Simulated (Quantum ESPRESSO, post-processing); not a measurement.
# Ga2S2, 1 layer, stepped through the field along the normal, part 4 of 4

Wanted: a table for Ga2S2, 1 layer against the field along the normal, and what can be fitted to it.

Quantum ESPRESSO 7.5; plane-wave DFT, PBE, GBRV ultrasoft pseudopotentials.

So far. Step 2 (Variable-cell relaxation of the reference):  The last row is no step: it is a fresh SCF in the final cell with a new plane-wave basis, -0 meV from the row before. Step 5 (Band structure, 0 V/Å): Along this path the valence top lies between K and Γ and the conduction bottom at M.

**7. Ground state, 0.4 V/Å**

Input file m9.scf.in:

```
&control
  prefix = 'm9.scf'
  outdir = './out'
  pseudo_dir = './pseudo'
  calculation = 'scf'
  tprnfor = .true.
  tefield = .true.
  dipfield = .true.
/
&system
  ibrav = 0
  nat = 4
  ntyp = 2
  ecutwfc = 40
  ecutrho = 200
  occupations = 'smearing'
  smearing = 'fd'
  degauss = 0.002
  edir = 3
  emaxpos = 0.97
  eopreg = 0.04
  eamp = 0.00777876
  nbnd = 31
/
&electrons
  conv_thr = 1e-09
  mixing_beta = 0.4
  electron_maxstep = 120
  mixing_mode = 'plain'
  startingpot = 'file'
/
ATOMIC_SPECIES
  S   32.0600  s_pbe_v1.4.uspp.F.UPF
  Ga  69.7230  ga_pbe_v1.4.uspp.F.UPF
CELL_PARAMETERS angstrom
  3.58858156300000 0.00000000000000 0.00000000000000
  -1.79429078100000 3.10780279700000 0.00000000000000
  0.00000000000000 0.00000000000000 21.43875161000000
ATOMIC_POSITIONS crystal
  S   0.333333333300 0.666666666700 0.391748752300
  Ga  0.000000000000 0.000000000000 0.442827948500
  Ga  0.000000000000 0.000000000000 0.557172051500
  S   0.333333333300 0.666666666700 0.608251247700
K_POINTS automatic
  12 12 1 0 0 0
```

Started as:

```
> cp -r out/m0.scf.save out/m9.scf.save
> OMP_NUM_THREADS=1 mpirun -n 4 pw.x -nk 4 -in m9.scf.in > m9.scf.out
```

Log:

```text
[banner, memory and clock lines left out]
Program PWSCF v.7.5 starts
[...]
number of electrons       =        50.00
     number of Kohn-Sham states=           31
     kinetic-energy cutoff     =      40.0000  Ry
     charge density cutoff     =     200.0000  Ry
[...]
number of k points=    74  Fermi-Dirac smearing, width (Ry)=  0.0020
[...]
Dense  grid:    77103 G-vectors     FFT dimensions: (  32,  32, 192)
[...]
The initial density is read from file :
[...]
negative rho (up, down):  3.798E-04 0.000E+00
[...]
Starting wfcs are   32 randomized atomic wfcs
[...]
negative rho (up, down):  3.679E-04 0.000E+00
[...]
estimated scf accuracy    <       0.12185938 Ry
[...]
negative rho (up, down):  3.663E-04 0.000E+00
[...]
estimated scf accuracy    <       0.72304907 Ry
[...]
negative rho (up, down):  3.677E-04 0.000E+00
[...]
estimated scf accuracy    <       0.00085503 Ry
[...]
negative rho (up, down):  3.706E-04 0.000E+00
[...]
estimated scf accuracy    <       0.00011514 Ry
[...]
negative rho (up, down):  3.740E-04 0.000E+00
[...]
estimated scf accuracy    <       0.00001358 Ry
[...]
negative rho (up, down):  3.750E-04 0.000E+00
[...]
estimated scf accuracy    <       0.00000149 Ry
[...]
negative rho (up, down):  3.757E-04 0.000E+00
[...]
estimated scf accuracy    <       0.00000020 Ry
[...]
negative rho (up, down):  3.759E-04 0.000E+00
[...]
estimated scf accuracy    <       0.00000003 Ry
[...]
negative rho (up, down):  3.760E-04 0.000E+00
[...]
estimated scf accuracy    <          2.4E-09 Ry
[...]
negative rho (up, down):  3.760E-04 0.000E+00
[...]
Computed dipole along edir(3) :
        Dipole                0.2950 Ry au,          0.7498 Debye
        Dipole field          0.0023 Ry au,
        E field amplitude [Ha a.u.]:  7.7788E-03
        Potential amp.        0.4264 Ry
        Total length         38.8928 bohr
[...]
the Fermi energy is    -0.4176 ev
!    total energy              =    -879.07224739 Ry
     estimated scf accuracy    <          3.8E-10 Ry
     smearing contrib. (-TS)   =       0.00000000 Ry
     internal energy E=F+TS    =    -879.07224739 Ry
[...]
one-electron contribution =   -3667.09842597 Ry
     hartree contribution      =    1835.27570920 Ry
     xc contribution           =    -113.99209322 Ry
     ewald contribution        =    1066.74647435 Ry
     electric field correction =      -0.00391175 Ry
     convergence has been achieved in  10 iterations
     negative rho (up, down):  3.760E-04 0.000E+00
[...]
Total force =     0.008039     Total SCF correction =     0.000094
[...]
```

It took 1.8 min on 4 MPI ranks of Arm Neoverse V1, shared host; peak memory 0.79 GiB.

Read from the output:

* free energy: -11960.3872 eV
* Fermi energy: -0.4176 eV
* dipole along the normal: 0.1561 e·Å
* valence top, on the run's zero: -1.708 eV
* conduction bottom, on the run's zero: 0.8382 eV
* gap by band count: 2.546 eV

**8. SCF with pw.x, -0.4 V/Å**

m10.scf.in, as its differences from the input of step 7:

```diff
@@ -1,3 +1,3 @@
 &control
-  prefix = 'm9.scf'
+  prefix = 'm10.scf'
   outdir = './out'
@@ -21,3 +21,3 @@
   eopreg = 0.04
-  eamp = 0.00777876
+  eamp = -0.00777876
   nbnd = 31
```

Started as:

```
> cp -r out/m0.scf.save out/m10.scf.save
> OMP_NUM_THREADS=1 mpirun -n 4 pw.x -nk 4 -in m10.scf.in > m10.scf.out
```

Log:

```text
[banner, memory and clock lines left out]
Program PWSCF v.7.5 starts
[...]
number of electrons       =        50.00
     number of Kohn-Sham states=           31
     kinetic-energy cutoff     =      40.0000  Ry
     charge density cutoff     =     200.0000  Ry
[...]
number of k points=    74  Fermi-Dirac smearing, width (Ry)=  0.0020
[...]
Dense  grid:    77103 G-vectors     FFT dimensions: (  32,  32, 192)
[...]
The initial density is read from file :
[...]
negative rho (up, down):  3.798E-04 0.000E+00
[...]
Starting wfcs are   32 randomized atomic wfcs
[...]
negative rho (up, down):  3.680E-04 0.000E+00
[...]
estimated scf accuracy    <       0.12187167 Ry
[...]
negative rho (up, down):  3.663E-04 0.000E+00
[...]
estimated scf accuracy    <       0.72298207 Ry
[...]
negative rho (up, down):  3.676E-04 0.000E+00
[...]
estimated scf accuracy    <       0.00085119 Ry
[...]
negative rho (up, down):  3.706E-04 0.000E+00
[...]
estimated scf accuracy    <       0.00011462 Ry
[...]
negative rho (up, down):  3.740E-04 0.000E+00
[...]
estimated scf accuracy    <       0.00001347 Ry
[...]
negative rho (up, down):  3.750E-04 0.000E+00
[...]
estimated scf accuracy    <       0.00000149 Ry
[...]
negative rho (up, down):  3.757E-04 0.000E+00
[...]
estimated scf accuracy    <       0.00000019 Ry
[...]
negative rho (up, down):  3.759E-04 0.000E+00
[...]
estimated scf accuracy    <       0.00000003 Ry
[...]
negative rho (up, down):  3.760E-04 0.000E+00
[...]
estimated scf accuracy    <          2.4E-09 Ry
[...]
negative rho (up, down):  3.760E-04 0.000E+00
[...]
Computed dipole along edir(3) :
        Dipole               -0.2950 Ry au,         -0.7498 Debye
        Dipole field         -0.0023 Ry au,
        E field amplitude [Ha a.u.]: -7.7788E-03
        Potential amp.       -0.4264 Ry
        Total length         38.8928 bohr
[...]
the Fermi energy is    -0.5383 ev
!    total energy              =    -879.07224735 Ry
     estimated scf accuracy    <          3.5E-10 Ry
     smearing contrib. (-TS)   =       0.00000000 Ry
     internal energy E=F+TS    =    -879.07224735 Ry
[...]
one-electron contribution =   -3667.09840441 Ry
     hartree contribution      =    1835.27568692 Ry
     xc contribution           =    -113.99209241 Ry
     ewald contribution        =    1066.74647435 Ry
     electric field correction =      -0.00391180 Ry
     convergence has been achieved in  10 iterations
     negative rho (up, down):  3.760E-04 0.000E+00
[...]
Total force =     0.008043     Total SCF correction =     0.000080
[...]
```

Wall time 1.8 min (4 MPI ranks); peak memory 0.72 GiB.

Read from the output:

| Property | Result |
| --- | --- |
| Fermi energy | -0.5383 eV |
| dipole along the normal | -0.1561 e·Å |
| valence top, on the run's zero | -1.829 eV |
| conduction bottom, on the run's zero | 0.7174 eV |

**9. The series side by side**

The series in one table, energies over the lowest:

```csv
the field along the normal,dipole (e Å),gap along the path (eV),"upper vacuum line at the top atoms, over the zero (eV)","lower vacuum line at the bottom atoms, over the zero (eV)",energy (eV)
-0.4 V/Å,-0.1561,2.543,6.62,5.944,0.0000
-0.3 V/Å,-0.117,2.546,6.531,6.025,0.0137
-0.2 V/Å,-0.07801,2.548,6.444,6.106,0.0234
-0.1 V/Å,-0.03897,2.55,6.357,6.189,0.0293
-0.05 V/Å,-0.01949,2.55,6.315,6.231,0.0307
0 V/Å,0,2.55,6.272,6.273,0.0312
0.05 V/Å,0.01949,2.55,6.231,6.315,0.0307
0.1 V/Å,0.03897,2.55,6.189,6.357,0.0293
0.2 V/Å,0.07801,2.548,6.106,6.444,0.0234
0.3 V/Å,0.117,2.546,6.025,6.531,0.0137
0.4 V/Å,0.1561,2.543,5.944,6.62,0.0000
```

**10. By hand**

4πα/A = 180.95 × 0.3897 e Å²/V / 11.153 Å² = 6.32 Å.

In linear response the energy changes by −(p₀ + p)E/2: at 0.2 V/Å, −(0.0000 + 0.0780) × 0.2/2 = -0.0078 eV; the runs give -0.0078 eV.

**11. Outcome**

```
4πα/A from the weak fields                                                       : 6.32 Å
gap along the path, at -0.4 V/Å and at 0.4 V/Å                                   : 2.54, 2.54 eV
upper vacuum line at the top atoms, over the zero, at -0.4 V/Å and at 0.4 V/Å    : 6.62, 5.94 eV
lower vacuum line at the bottom atoms, over the zero, at -0.4 V/Å and at 0.4 V/Å : 5.94, 6.62 eV
```

In words: The series holds 11 members; 4πα/A from the weak fields: 6.32 Å (PBE, GBRV ultrasoft). The strongest fields leave the weak-field line by 0.1 % of the induced dipole. From -0.4 V/Å to 0.4 V/Å the gap along the path stays within 0.008 eV. From -0.4 V/Å to 0.4 V/Å the upper vacuum line at the top atoms, over the zero falls from 6.62 to 5.94 eV. From -0.4 V/Å to 0.4 V/Å the lower vacuum line at the bottom atoms, over the zero rises from 5.94 to 6.62 eV. Ions are held; semilocal gaps are too small; in strong fields empty levels can belong to the vacuum.

[Logs are printed without paths, hosts, clocks, repeated set-up lines and the standing remarks that a program may print on its own settings, such as how far it seeks lower states.]

[Hosts, paths, dates, database ids (printed as entryN), source tags and the programs' standing remarks are cut or masked in the printed files.]

[Maps of the electrostatic potential energy from the unnamed code leave out the sawtooth potential of an applied field or a dipole correction, so their vacuum need not be flat; planar profiles and work functions include it.]
